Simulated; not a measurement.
# AgCl (001) on Rh(100): work function and capacitance

How does AgCl (001) on Rh(100) act as a gate dielectric or work-function layer?

Method: plane-wave DFT, LDA, built-in PAW.

This is a report of a sequence of runs, with most program output left out.

### Step 1. The starting structure

The cell holds 8 atoms: 8 Rh. Its edges and angles: a = 3.924 Å, b = 3.924 Å, c = 23.555 Å, α = 90.0°, β = 90.0°, γ = 90.0°. Vacuum lies along c.

### Step 2. The bare metal

The metal alone, strained to the film's lattice, gives the work function from which the change is counted. The dipole correction removes the false field that a one-sided slab makes across the periodic vacuum, so each face gets a flat vacuum level of its own.

File input.yaml:

```yaml
crystal:
  lattice:
    - [3.92444264, 0.0, 0.0]
    - [0.0, 3.92444264, 0.0]
    - [0.0, 0.0, 23.5549396411]
  atoms:
    - { symbol: Rh, position: [0.0, 0.5, 0.3820854622] }
    - { symbol: Rh, position: [0.5, 0.0, 0.3820854622] }
    - { symbol: Rh, position: [0.0, 0.0, 0.4606951541] }
    - { symbol: Rh, position: [0.5, 0.5, 0.4606951541] }
    - { symbol: Rh, position: [0.0, 0.5, 0.5393048459] }
    - { symbol: Rh, position: [0.5, 0.0, 0.5393048459] }
    - { symbol: Rh, position: [0.0, 0.0, 0.6179145378] }
    - { symbol: Rh, position: [0.5, 0.5, 0.6179145378] }
kpoints:
  mp_grid: { grid: [10, 10, 1] }
hamiltonian:
  xc: lda
scf:
  occupations: { method: fermi_dirac, width: 0.1 }
  convergence: { dr2_threshold: 1.0e-09 }
efield:
  axis: 3
  dipole_correction: true
  ramp_position: 0.97
  ramp_width: 0.06
relax:
  f_tol: 0.01
  max_steps: 90
  constraints: [{ sites: [0, 1, 2, 3] }]
output:
  write_potential: true
  write_density: true
  volumetric_format: npy
```

On the command line:

```console
$ dft run input.yaml --threads 4 --pin off --max-ram 12288MiB --backend cpu --events-out ev --progress --plain --runs-dir out
```

The job ended after 76 s (4 threads of Arm Neoverse V1, shared host; peak memory 1.1 GiB).

The steps of the relaxation:

```csv
step,energy less that of the first step (eV),largest force component (eV/Å)
1,0.0000,1.1690
2,-0.2077,0.2207
3,-0.2118,0.0117
4,-0.2118,0.0001
```

Forces are held to the 16 operations that the run works with; a distortion that breaks them can't arise in this run.

The atoms that moved most (Å):

```
atom     dx     dy      dz  length
 Rh7  0.000  0.000  -0.190   0.190
 Rh8  0.000  0.000  -0.190   0.190
 Rh5  0.000  0.000  -0.042   0.042
 Rh6  0.000  0.000  -0.042   0.042
```

Numbers from this step:

```yaml
energy_at_zero_smearing: -50222.5295 eV
work_function_upper_face: 5.469 eV
work_function_lower_face: 5.442 eV
dipole_along_the_normal: -0.002244 e·Å
step_between_the_vacuum_levels: 0.02636 eV
```

Running mean over 1.852 and then 2.775 Å of the planar mean; the ramp of the sawtooth is left out. Electron's electrostatic potential energy less the Fermi level against z:

```
z (Å)  electron's electrostatic potential energy less the Fermi level (eV)
  3.0                                                                 5.44
  3.5                                                                 5.44
  4.0                                                                 5.44
  4.5                                                                 5.44
  5.0                                                                 5.43
  5.5                                                                 5.38
  6.0                                                                 5.20
  6.5                                                                 4.50
  7.0                                                                 2.71
  7.5                                                              -0.0107
  8.0                                                                -3.06
  8.5                                                                -6.11
  9.0                                                                -8.92
  9.5                                                                -11.0
 10.0                                                                -11.9
 10.5                                                                -12.3
 11.0                                                                -12.5
 11.5                                                                -12.6
 12.0                                                                -12.9
 12.5                                                                -13.2
 13.0                                                                -13.2
 13.5                                                                -12.8
 14.0                                                                -11.5
 14.5                                                                -9.00
 15.0                                                                -5.73
 15.5                                                                -2.37
 16.0                                                                0.750
 16.5                                                                 3.32
 17.0                                                                 4.79
 17.5                                                                 5.30
 18.0                                                                 5.42
 18.5                                                                 5.46
 19.0                                                                 5.47
 19.5                                                                 5.47
 20.0                                                                 5.47
 20.5                                                                 5.47
```

The relaxation took 4 steps and lowered the energy by 0.21 eV; the largest force on the free atoms ends at 1.4e-4 eV/Å.

The work function of the upper face is 5.47 eV.

### Step 3. Film on the metal, relaxed, 10 atoms, units 1

System of this step: 1 unit of AgCl (001) on Rh(100). The cell holds 10 atoms: 8 Rh, 1 Ag and 1 Cl. Its edges and angles: a = 3.924 Å, b = 3.924 Å, c = 26.117 Å, α = 90.0°, β = 90.0°, γ = 90.0°. Regions: metal, 8 atoms (8 Rh); film, 2 atoms (1 Ag and 1 Cl). Vacuum lies along c.

The structure is relaxed first, because levels and dipoles at a surface follow the positions of the outer atoms.

input.yaml, the sections that differ from step 2:

```yaml
crystal:
  lattice:
    - [3.92444264, 0.0, 0.0]
    - [0.0, 3.92444264, 0.0]
    - [0.0, 0.0, 26.1169396411]
  atoms:
    - { symbol: Rh, position: [0.0, 0.5, 0.3446039285] }
    - { symbol: Rh, position: [0.5, 0.0, 0.3446039285] }
    - { symbol: Rh, position: [0.0, 0.0, 0.4155022256] }
    - { symbol: Rh, position: [0.5, 0.5, 0.4155022256] }
    - { symbol: Rh, position: [0.0, 0.5, 0.4864005228] }
    - { symbol: Rh, position: [0.5, 0.0, 0.4864005228] }
    - { symbol: Rh, position: [0.0, 0.0, 0.5572988199] }
    - { symbol: Rh, position: [0.5, 0.5, 0.5572988199] }
    - { symbol: Ag, position: [0.5, 0.5, 0.6553960715] }
    - { symbol: Cl, position: [0.0, 0.0, 0.6553960715] }
# kpoints, hamiltonian, scf, efield, relax, output: as in step 2
```

The job ended after 2.5 min (4 threads; peak memory 1.4 GiB; 9.7 min of CPU time).

This run has no spin polarisation, although Rh can carry a moment.

The steps of the relaxation:

```
step  energy less that of the first step (eV)  largest force component (eV/Å)
   1                                   0.0000                          1.9571
   2                                  -0.2210                          0.3443
   3                                  -0.2637                          0.2783
   4                                  -0.2689                          0.0502
   5                                  -0.2690                          0.0015
```

Forces are held to the 8 operations that the run works with; a distortion that breaks them can't arise in this run.

The atoms that moved most (Å):

```
atom     dx     dy      dz  length
 Rh8  0.000  0.000  -0.259   0.259
 Ag9  0.000  0.000  -0.241   0.241
Cl10  0.000  0.000  -0.200   0.200
 Rh7  0.000  0.000  -0.074   0.074
 Rh5  0.000  0.000  -0.047   0.047
 Rh6  0.000  0.000  -0.047   0.047
```

Numbers from this step:

* energy at zero smearing: -58726.0320 eV
* work function, upper face: 4.303 eV
* work function, lower face: 5.430 eV
* dipole along the normal: 0.09594 e·Å
* step between the vacuum levels: -1.127 eV

Running mean over 1.852 and then 2.775 Å of the planar mean; the ramp of the sawtooth is left out. Electron's electrostatic potential energy less the Fermi level against z:

```csv
z (Å),electron's electrostatic potential energy less the Fermi level (eV)
4,5.43
5,5.41
6,5.19
7,2.70
8,-3.07
9,-8.93
10,-11.9
11,-12.5
12,-12.9
13,-13.1
14,-11.6
15,-7.88
16,-5.29
17,-3.09
18,-0.465
19,2.92
20,4.21
21,4.30
22,4.30
23,4.30
```

The relaxation took 5 steps and lowered the energy by 0.27 eV; the largest force on the free atoms ends at 0.0015 eV/Å.

The work function is now 4.30 eV, -1.17 eV from the bare metal.

### Step 4. Single point, 10 atoms, units 1, field 0.1 V/Å

A sawtooth potential applies the field, turning back in the middle of the vacuum. With the dipole correction the typed value is the field outside the slab. The induced dipole is small, so the SCF threshold is tight.

File input.yaml:

```yaml
crystal:
  lattice:
    - [3.92444264, 0.0, 0.0]
    - [0.0, 3.92444264, 0.0]
    - [0.0, 0.0, 26.1169396411]
  atoms:
    - { symbol: Rh, position: [0.0, 0.5, 0.3446039285] }
    - { symbol: Rh, position: [0.5, 0.0, 0.3446039285] }
    - { symbol: Rh, position: [0.0, 0.0, 0.4155022256] }
    - { symbol: Rh, position: [0.5, 0.5, 0.4155022256] }
    - { symbol: Rh, position: [0.0, 0.5, 0.4845844529] }
    - { symbol: Rh, position: [0.5, 0.0, 0.4845844529] }
    - { symbol: Rh, position: [0.0, 0.0, 0.5544592685] }
    - { symbol: Rh, position: [0.5, 0.5, 0.5473650056] }
    - { symbol: Ag, position: [0.5, 0.5, 0.6461711001] }
    - { symbol: Cl, position: [0.0, 0.0, 0.6477387048] }
kpoints:
  mp_grid: { grid: [10, 10, 1] }
hamiltonian:
  xc: lda
scf:
  occupations: { method: fermi_dirac, width: 0.1 }
  convergence: { dr2_threshold: 1.0e-10 }
efield:
  axis: 3
  dipole_correction: true
  ramp_position: 0.9582
  ramp_width: 0.0755
  amplitude: 0.1
output:
  write_potential: true
  write_density: true
  volumetric_format: npy
```

Elapsed: 51 s, on 4 threads; peak memory 1.6 GiB; 3.3 min of CPU time.

This step gave:

```
energy at zero smearing : -58726.0462 eV
dipole along the normal : 0.1864 e·Å
```

The dipole is 0.186 e·Å.

### Step 5. Atoms held, 10 atoms, units 1, field -0.1 V/Å

input.yaml: that of step 4 with these lines changed.

```diff
@@ -28,3 +28,3 @@
   ramp_width: 0.0755
-  amplitude: 0.1
+  amplitude: -0.1
 output:
```

Elapsed: 48 s, on 4 threads; peak memory 1.6 GiB.

This step gave:

```yaml
energy_at_zero_smearing: -58726.0270 eV
dipole_along_the_normal: 0.005447 e·Å
```

The dipole is 0.00545 e·Å.

### Step 6. Response with the atoms held, 10 atoms, units 1

This step: plane-wave DFT, LDA, built-in PAW; a film on a metal in a field, atoms held.

The two fields give this film's response with the atoms held: the electronic part.

This step gave:

```
equivalent conductor thickness p/(ε₀AE) : 10.63 Å
distance between the outer atoms        : 7.917 Å
vacuum-equivalent thickness             : -1.087 Å
film thickness                          : 2.436 Å
```

Local field over the applied field, running mean. From the potentials at -0.1 and 0.1 V/Å; running mean over 1.852 and then 2.775 Å. Local field over applied field against z:

```
z (Å)  local field over applied field
  4.5                           0.992
  5.0                           0.978
  5.5                           0.947
  6.0                           0.884
  6.5                           0.779
  7.0                           0.636
  7.5                           0.472
  8.0                           0.309
  8.5                           0.171
  9.0                          0.0731
  9.5                          0.0192
 10.0                        -0.00116
 10.5                        -0.00224
 11.0                         -1.3e-4
 11.5                         -8.1e-5
 12.0                         -7.9e-4
 12.5                        -0.00139
 13.0                         -9.7e-4
 13.5                         0.00322
 14.0                          0.0116
 14.5                          0.0227
 15.0                          0.0346
 15.5                          0.0476
 16.0                          0.0720
 16.5                           0.121
 17.0                           0.206
 17.5                           0.326
 18.0                           0.473
 18.5                           0.627
 19.0                           0.767
 19.5                           0.874
 20.0                           0.942
 20.5                           0.976
 21.0                           0.991
 21.5                           0.997
```

Electrons, planar mean, per unit field. Table of induced electron density by z:

```
z (Å)  induced electron density (e/Å³ per V/Å)
  4.5                                   1.8e-5
  5.0                                   5.4e-5
  5.5                                   1.5e-4
  6.0                                   4.0e-4
  6.5                                   9.5e-4
  7.0                                  0.00202
  7.5                                  0.00349
  8.0                                  0.00400
  8.5                                   2.8e-4
  9.0                                   4.6e-4
  9.5                                  -1.5e-4
 10.0                                  -2.1e-4
 10.5                                   6.9e-5
 11.0                                   1.7e-4
 11.5                                  -2.6e-5
 12.0                                  -1.9e-5
 12.5                                  -4.5e-5
 13.0                                   7.6e-5
 13.5                                  -6.6e-5
 14.0                                  -2.8e-5
 14.5                                  -5.5e-5
 15.0                                  -8.6e-4
 15.5                                  -4.3e-4
 16.0                                   5.9e-4
 16.5                                   8.8e-5
 17.0                                  -2.2e-4
 17.5                                 -0.00257
 18.0                                 -0.00384
 18.5                                 -0.00232
 19.0                                 -0.00105
 19.5                                  -4.2e-4
 20.0                                  -1.5e-4
 20.5                                  -5.6e-5
 21.0                                  -2.0e-5
 21.5                                  -7.0e-6
```

By hand: between -0.1 and 0.1 V/Å the dipole changes by 0.1810 e·Å, a slope of 0.9048 e·Å²/V. A perfect conductor of thickness t has p = ε₀AEt, so t = 180.95 × 0.9048 / 15.401 = 10.63 Å (e/ε₀ = 180.95 V·Å, A in Å²).

From the metal's top layer to the film's top atom it is 2.4 Å, gap included. Seen from far outside, the potential is that of a bare conductor whose surface lies 1.09 Å over the top atom: the vacuum-equivalent thickness, -1.09 Å.

(Part 1 of 3 ends here.)

[Logs are printed without paths, hosts, clocks, repeated set-up lines and the standing remarks that a program may print on its own settings, such as how far it seeks lower states.]

[Hosts, paths, dates, database ids (printed as entryN), source tags and the programs' standing remarks are cut or masked in the printed files.]

[Maps of the electrostatic potential energy from the program leave out the sawtooth potential of an applied field or a dipole correction, so their vacuum need not be flat; planar profiles and work functions include it.]
